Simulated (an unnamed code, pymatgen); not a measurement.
**What does Mg₂ScGeP look like in a diffractometer?**

```cif
data_sample
_cell_length_a 4.04029
_cell_length_b 4.04029
_cell_length_c 11.81261
_cell_angle_alpha 90.0000
_cell_angle_beta 90.0000
_cell_angle_gamma 90.0000
_space_group_name_H-M_alt 'I4mm'
_space_group_IT_number 107
loop_
_space_group_symop_operation_xyz
  'x,y,z'
  '-y,x,z'
  '-x,-y,z'
  'y,-x,z'
  '-x,y,z'
  'y,x,z'
  'x,-y,z'
  '-y,-x,z'
  'x+1/2,y+1/2,z+1/2'
  '-y+1/2,x+1/2,z+1/2'
  '-x+1/2,-y+1/2,z+1/2'
  'y+1/2,-x+1/2,z+1/2'
  '-x+1/2,y+1/2,z+1/2'
  'y+1/2,x+1/2,z+1/2'
  'x+1/2,-y+1/2,z+1/2'
  '-y+1/2,-x+1/2,z+1/2'
loop_
_atom_site_label
_atom_site_type_symbol
_atom_site_fract_x
_atom_site_fract_y
_atom_site_fract_z
_atom_site_occupancy
  Ge1 Ge 0.000000 0.000000 0.40031 1
  Sc1 Sc 0.500000 0.500000 0.49618 1
  P1 P 0.500000 0.500000 0.10699 1
  Mg1 Mg 0.500000 0.000000 0.24831 1
```

The structure is made up (other elements in a known structure type) and was relaxed with DFT (PBE) in that symmetry; it need not be stable.

Predict the lines for Cu Kα1 X-rays, λ = 1.54056 Å, 5° to 60° (lines of intensity 0.1 or more), with isotropic B of 0.77 Å² (Ge), 0.79 Å² (Sc), 0.99 Å² (P) and 0.74 Å² (Mg).

```tsv
2θ (°)	d (Å)	I	hkl
14.987	5.9063	25.1	002
23.249	3.8229	35.1	101
30.239	2.9532	3.1	004
31.283	2.8569	37.1	110
31.705	2.8199	59.4	103
34.856	2.5718	100.0	112
44.066	2.0533	28.0	114
44.381	2.0394	58.3	105
44.828	2.0201	51.8	200
46.065	1.9688	4.8	006
47.530	1.9114	5.3	202
51.096	1.7861	8.0	211
55.030	1.6674	2.0	204
55.945	1.6422	19.9	213
56.739	1.6211	0.4	116
59.296	1.5572	7.1	107
```

The strongest lines are 112 at 34.86°, 103 at 31.70° and 105 at 44.38°. Calculated with pymatgen: kinematic powder X-ray diffraction, neutral independent atoms without anomalous dispersion, Lorentz-polarisation factor of an unpolarised beam without monochromator.

Intensity goes as |F|² × multiplicity × Lorentz-polarisation factor, with F = Σ f exp(−B s²) × Σ exp 2πi(hx + ky + lz) over the elements, s = sin θ/λ (f in electrons):

| hkl | s (Å⁻¹) | Ge: f·T × phase sum | Sc: f·T × phase sum | P: f·T × phase sum | Mg: f·T × phase sum | abs F | m | LP | I |
| --- | --- | --- | --- | --- | --- | --- | --- | --- | --- |
| 112 | 0.194 | 25.05 × (0.63-1.90i) | 14.84 × (2.00-0.10i) | 10.08 × (0.45+1.95i) | 8.58 × (4.00-0.08i) | 89.4 | 8 | 19.6 | 100.0 |
| 006 | 0.254 | 22.49 × (-1.63+1.16i) | 12.90 × (1.98-0.29i) | 8.69 × (-1.26-1.56i) | 7.63 × (-3.99+0.25i) | 53.6 | 2 | 10.5 | 4.8 |
| 200 | 0.248 | 22.77 × (2.00) | 13.10 × (2.00) | 8.83 × (2.00) | 7.73 × (4.00) | 120.3 | 4 | 11.2 | 51.8 |

For 112, |F| is 67 % of what all atoms in phase would give; for 006 it is 45 %.

Predict the lines for neutrons of λ = 1.622 Å, 10° to 70° (lines of intensity 1 or more), with no thermal factor.

| 2θ (°) | d (Å) | I | hkl |
| --- | --- | --- | --- |
| 15.785 | 5.9063 | 6.5 | 002 |
| 24.496 | 3.8229 | 1.3 | 101 |
| 31.879 | 2.9532 | 7.0 | 004 |
| 32.983 | 2.8569 | 18.5 | 110 |
| 33.429 | 2.8199 | 47.9 | 103 |
| 36.762 | 2.5718 | 100.0 | 112 |
| 46.528 | 2.0533 | 9.5 | 114 |
| 46.864 | 2.0394 | 57.6 | 105 |
| 47.339 | 2.0201 | 58.1 | 200 |
| 48.653 | 1.9688 | 1.5 | 006 |
| 50.211 | 1.9114 | 3.0 | 202 |
| 58.208 | 1.6674 | 9.8 | 204 |
| 59.187 | 1.6422 | 35.8 | 213 |
| 60.036 | 1.6211 | 10.3 | 116 |
| 62.775 | 1.5572 | 13.5 | 107 |
| 66.630 | 1.4766 | 10.3 | 008 |
| 68.814 | 1.4352 | 63.5 | 215 |
| 69.186 | 1.4285 | 32.3 | 220 |

The strongest lines are 112 at 36.76°, 215 at 68.81° and 200 at 47.34°. Calculated with pymatgen: kinematic powder neutron diffraction, constant wavelength, bound coherent scattering lengths of natural elements, Lorentz factor 1/(sin² θ cos θ), nuclear scattering alone.

Intensity goes as |F|² × multiplicity × Lorentz factor, with F = Σ b exp(−B s²) × Σ exp 2πi(hx + ky + lz) over the elements, s = sin θ/λ (b in fm):

| hkl | s (Å⁻¹) | Ge: b·T × phase sum | Sc: b·T × phase sum | P: b·T × phase sum | Mg: b·T × phase sum | abs F | m | L | I |
| --- | --- | --- | --- | --- | --- | --- | --- | --- | --- |
| 112 | 0.194 | 8.19 × (0.63-1.90i) | 12.29 × (2.00-0.10i) | 5.13 × (0.45+1.95i) | 5.38 × (4.00-0.08i) | 53.9 | 8 | 10.6 | 100.0 |
| 004 | 0.169 | 8.19 × (-1.61-1.19i) | 12.29 × (1.99-0.19i) | 5.13 × (-1.80+0.87i) | 5.38 × (4.00-0.17i) | 25.0 | 2 | 13.8 | 7.0 |
| 006 | 0.254 | 8.19 × (-1.63+1.16i) | 12.29 × (1.98-0.29i) | 5.13 × (-1.26-1.56i) | 5.38 × (-3.99+0.25i) | 16.9 | 2 | 6.5 | 1.5 |

For 112, |F| is 74 % of what all atoms in phase would give; for 006 it is 23 %.

Scattering powers: Ge Z = 32, b = 8.185 fm, Sc Z = 21, b = 12.29 fm, P Z = 15, b = 5.13 fm and Mg Z = 12, b = 5.375 fm.

What the underlying runs cost (Mg2ScGeP), all on 4 threads of Arm Neoverse V1, shared host:

| program | run | level | atoms | k-mesh | cutoff | wall time |
| --- | --- | --- | --- | --- | --- | --- |
| pymatgen | X-ray powder pattern | – | – | – | – | 1.6 s |
| pymatgen | neutron powder pattern | – | – | – | – | 1.5 s |
| unnamed code | cell relaxation | PBE | 5 | 9×9×9 | 420 eV | 55 s |

[Logs are printed without paths, hosts, clocks, repeated set-up lines and the standing remarks that a program may print on its own settings, such as how far it seeks lower states.]

[A formula made up here can match a known compound.]
